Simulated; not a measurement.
# CN on Sc(0001): change of the work function

Aim: the work function of Sc(0001) at several coverages of CN (hcp site), and the dipole that each adsorbate carries.

Calculated with an electronic-structure code; plane-wave DFT, PBEsol, built-in PAW, in the first sound run; inputs show where later runs differ.

Report form: the programs' logs are mostly left out.

In doubt: Bader basins on short bonds can need a finer grid (step 3), which would bear on Bader charges.

## (1) The starting structure

The cell holds 4 atoms: 4 Sc. Cell: a = 3.310 Å, b = 3.310 Å, c = 25.914 Å, α = 90.0°, β = 90.0°, γ = 60.0°. Vacuum lies along c.

Structure file:

```cif
data_structure
_symmetry_space_group_name_H-M 'P 1'
_symmetry_Int_Tables_number 1
_cell_length_a 3.3100
_cell_length_b 3.3100
_cell_length_c 25.9142
_cell_angle_alpha 90.000
_cell_angle_beta 90.000
_cell_angle_gamma 60.000
_cell_volume 245.88
loop_
_atom_site_label
_atom_site_type_symbol
_atom_site_fract_x
_atom_site_fract_y
_atom_site_fract_z
_atom_site_occupancy
Sc1 Sc 0.66667 0.66667 0.34730 1
Sc2 Sc 0.00000 0.00000 0.44910 1
Sc3 Sc 0.66667 0.66667 0.55090 1
Sc4 Sc 0.00000 0.00000 0.65270 1
```

## (2) The clean slab

The bare slab comes first, as the zero from which every change is counted. The two lowest layers are held at bulk places and the upper ones relax. The dipole correction removes the false field that a one-sided slab makes across the periodic vacuum, so each face gets a flat vacuum level of its own.

input.yaml

```yaml
crystal:
  lattice:
    - [3.31, 0.0, 0.0]
    - [1.655, 2.8665440865, 0.0]
    - [0.0, 0.0, 25.91421]
  atoms:
    - { symbol: Sc, position: [0.6666666667, 0.6666666667, 0.3472998019] }
    - { symbol: Sc, position: [0.0, 0.0, 0.449099934] }
    - { symbol: Sc, position: [0.6666666667, 0.6666666667, 0.550900066] }
    - { symbol: Sc, position: [0.0, 0.0, 0.6527001981] }
kpoints:
  mp_grid: { grid: [10, 10, 1] }
hamiltonian:
  xc: pbesol
scf:
  occupations: { method: fermi_dirac, width: 0.1 }
  convergence: { dr2_threshold: 1.0e-08 }
efield:
  axis: 3
  dipole_correction: true
  ramp_position: 0.97
  ramp_width: 0.06
relax:
  f_tol: 0.02
  max_steps: 60
  constraints: [{ sites: [0, 1] }]
output:
  write_potential: true
  write_density: true
  volumetric_format: npy
```

The run is started by

```console
> dft run input.yaml --threads 4 --pin off --max-ram 12288MiB --backend cpu --events-out ev --progress --plain --runs-dir out
```

It took 9.7 s on 4 threads of Intel Xeon Platinum 8375C at 2.90GHz (Ice Lake), shared host; peak memory 0.61 GiB.

The steps of the relaxation:

```csv
step,energy less that of the first step (eV),largest force component (eV/Å)
1,0.0000,0.3795
2,-0.0430,0.0855
3,-0.0465,0.0147
```

The run keeps the 6 symmetry operations that it works with, so distortions that break them were not tested.

The atoms that moved most (Å):

```
atom     dx     dy      dz  length
 Sc4  0.000  0.000  -0.291   0.291
 Sc3  0.000  0.000  -0.095   0.095
```

Numbers from this step:

```yaml
energy_at_zero_smearing: -8443.8131 eV
work_function_upper_face: 3.619 eV
work_function_lower_face: 3.700 eV
dipole_along_the_normal: 0.004274 e·Å
step_between_the_vacuum_levels: -0.08150 eV
```

Running mean over 2.638 Å of the planar mean; the ramp of the sawtooth is left out. Electron's electrostatic potential energy less the Fermi level against z:

```
z (Å)  electron's electrostatic potential energy less the Fermi level (eV)
  3.5                                                                 3.70
  4.0                                                                 3.70
  4.5                                                                 3.69
  5.0                                                                 3.67
  5.5                                                                 3.61
  6.0                                                                 3.44
  6.5                                                                 3.02
  7.0                                                                 1.95
  7.5                                                               -0.410
  8.0                                                                -3.43
  8.5                                                                -5.14
  9.0                                                                -5.50
  9.5                                                                -5.36
 10.0                                                                -5.19
 10.5                                                                -5.10
 11.0                                                                -5.07
 11.5                                                                -5.12
 12.0                                                                -5.26
 12.5                                                                -5.53
 13.0                                                                -5.65
 13.5                                                                -5.35
 14.0                                                                -5.15
 14.5                                                                -5.28
 15.0                                                                -5.84
 15.5                                                                -6.20
 16.0                                                                -5.85
 16.5                                                                -5.61
 17.0                                                                -5.32
 17.5                                                                -4.02
 18.0                                                                -1.23
 18.5                                                                 1.43
 19.0                                                                 2.76
 19.5                                                                 3.28
 20.0                                                                 3.50
 20.5                                                                 3.57
 21.0                                                                 3.60
 21.5                                                                 3.61
 22.0                                                                 3.62
 22.5                                                                 3.62
```

The relaxation took 3 steps and lowered the energy by 0.046 eV; the largest force on the free atoms ends at 0.015 eV/Å.

The work function of the upper face is 3.62 eV.

## (3) Adsorbate added, k-mesh 4×4×1, coverage 0.111 ML

System of this step: CN/Sc(0001). The cell holds 38 atoms: 36 Sc, 1 C and 1 N. Cell: a = 9.930 Å, b = 9.930 Å, c = 28.352 Å, α = 90.0°, β = 90.0°, γ = 60.0°. Vacuum lies along c.

The clean slab as it ended is repeated in the plane and the adsorbate is set on one face; the cell's size fixes the coverage, and the k-mesh shrinks with it to keep the sampling density about even. Adsorbate and upper layers relax, since the dipole depends on the height.

input.yaml

```yaml
crystal:
  lattice:
    - [9.93, 0.0, 0.0]
    - [4.965, 8.5996322595, 0.0]
    - [0.0, 0.0, 28.3523784045]
  atoms:
    - { symbol: Sc, position: [0.2222222222, 0.2222222222, 0.3174336866] }
    - { symbol: Sc, position: [0.0, 0.0, 0.4104794961] }
    - { symbol: Sc, position: [0.2222222222, 0.2222222222, 0.5001836465] }
    - { symbol: Sc, position: [0.0, 0.0, 0.5863114795] }
    - { symbol: Sc, position: [0.2222222222, 0.5555555556, 0.3174336866] }
    - { symbol: Sc, position: [0.0, 0.3333333333, 0.4104794961] }
    - { symbol: Sc, position: [0.2222222222, 0.5555555556, 0.5001836465] }
    - { symbol: Sc, position: [0.0, 0.3333333333, 0.5863114795] }
[... 25 atom lines left out ...]
    - { symbol: Sc, position: [0.6666666667, 0.6666666667, 0.4104794961] }
    - { symbol: Sc, position: [0.8888888889, 0.8888888889, 0.5001836465] }
    - { symbol: Sc, position: [0.6666666667, 0.6666666667, 0.5863114795] }
    - { symbol: C, position: [0.2222222222, 0.2222222222, 0.6409472301] }
    - { symbol: "N", position: [0.2222222222, 0.2222222222, 0.6825663134] }
kpoints:
  mp_grid: { grid: [4, 4, 1] }
hamiltonian:
  xc: pbesol
scf:
  occupations: { method: fermi_dirac, width: 0.1 }
  convergence: { dr2_threshold: 1.0e-08 }
efield:
  axis: 3
  dipole_correction: true
  ramp_position: 0.97
  ramp_width: 0.06
relax:
  f_tol: 0.02
  max_steps: 60
  constraints:
    - { sites: [0, 1, 4, 5, 8, 9, 12, 13, 16, 17, 20, 21, 24, 25, 28, 29, 32, 33] }
output:
  bader: true
  write_potential: true
  write_density: true
  volumetric_format: npy
```

It took 10 min on 4 threads; peak memory 9.6 GiB; 34 min of CPU time.

This run has no spin polarisation although its electron count is odd.

Relaxation path:

```
step  energy less that of the first step (eV)  largest force component (eV/Å)
   1                                   0.0000                          0.3770
   2                                  -0.0468                          0.4563
   3                                  -0.0868                          0.0545
   4                                  -0.0881                          0.0761
   5                                  -0.0882                          0.0051
```

Forces are held to the 6 operations that the run works with; a distortion that breaks them can't arise in this run.

The atoms that moved most (Å):

```csv
atom,dx,dy,dz,length
N38,0.000,0.000,0.139,0.139
C37,0.000,0.000,0.136,0.136
Sc20,-0.082,-0.047,0.063,0.114
Sc16,0.000,0.095,0.063,0.114
Sc8,0.082,-0.047,0.063,0.114
Sc28,0.026,-0.015,-0.003,0.030
Sc4,-0.026,-0.015,-0.003,0.030
Sc12,0.000,0.030,-0.003,0.030
```

Final coordinates:

```
Sc C N
1.0
     9.93000    0.00000    0.00000
     4.96500    8.59963    0.00000
     0.00000    0.00000   28.35238
Sc C N
36 1 1
Direct
  0.22222 0.22222 0.31743
  0.00000 0.00000 0.41048
  0.22222 0.22222 0.49939
  0.99824 0.99824 0.58619
  0.22222 0.55556 0.31743
  0.00000 0.33333 0.41048
  0.22263 0.55514 0.50090
  0.01105 0.32781 0.58852
  0.22222 0.88889 0.31743
  0.00000 0.66667 0.41048
  0.22263 0.88890 0.50090
  0.99824 0.67018 0.58619
  0.55556 0.22222 0.31743
  0.33333 0.00000 0.41048
  0.55514 0.22263 0.50090
  0.32781 0.01105 0.58852
  0.55556 0.55556 0.31743
  0.33333 0.33333 0.41048
  0.55556 0.55556 0.50032
  0.32781 0.32781 0.58852
  0.55556 0.88889 0.31743
  0.33333 0.66667 0.41048
  0.55514 0.88890 0.50090
  0.33544 0.66561 0.58640
  0.88889 0.22222 0.31743
  0.66667 0.00000 0.41048
  0.88890 0.22263 0.50090
  0.67018 0.99824 0.58619
  0.88889 0.55556 0.31743
  0.66667 0.33333 0.41048
  0.88890 0.55514 0.50090
  0.66561 0.33544 0.58640
  0.88889 0.88889 0.31743
  0.66667 0.66667 0.41048
  0.88889 0.88889 0.49997
  0.66561 0.66561 0.58640
  0.22222 0.22222 0.64574
  0.22222 0.22222 0.68746
```

This step gave:

* energy at zero smearing: -76619.7794 eV
* work function, upper face: 4.124 eV
* dipole along the normal: -0.2001 e·Å
* step between the vacuum levels: 0.4240 eV

Running mean over 2.638 Å of the planar mean; the ramp of the sawtooth is left out. Electron's electrostatic potential energy less the Fermi level against z:

| z (Å) | electron's electrostatic potential energy less the Fermi level (eV) |
| --- | --- |
| 4 | 3.70 |
| 5 | 3.67 |
| 6 | 3.44 |
| 7 | 1.95 |
| 8 | -3.43 |
| 9 | -5.50 |
| 10 | -5.19 |
| 11 | -5.07 |
| 12 | -5.25 |
| 13 | -5.60 |
| 14 | -5.15 |
| 15 | -5.79 |
| 16 | -5.83 |
| 17 | -5.51 |
| 18 | -1.80 |
| 19 | 2.17 |
| 20 | 3.42 |
| 21 | 3.96 |
| 22 | 4.12 |
| 23 | 4.12 |
| 24 | 4.12 |
| 25 | 4.12 |

The relaxation took 5 steps and lowered the energy by 0.088 eV; the largest force on the free atoms ends at 0.0051 eV/Å.

The covered face has 4.12 eV, +0.51 eV against the clean one; the bare back face has moved by -0.00 eV, a measure of how thin the slab is.

(Continued in part 2 of 3.)

[Logs are printed without paths, hosts, clocks, repeated set-up lines and the standing remarks that a program may print on its own settings, such as how far it seeks lower states.]

[Hosts, paths, dates, database ids (printed as entryN), source tags and the programs' standing remarks are cut or masked in the printed files.]

[Maps of the electrostatic potential energy from the program leave out the sawtooth potential of an applied field or a dipole correction, so their vacuum need not be flat; planar profiles and work functions include it.]
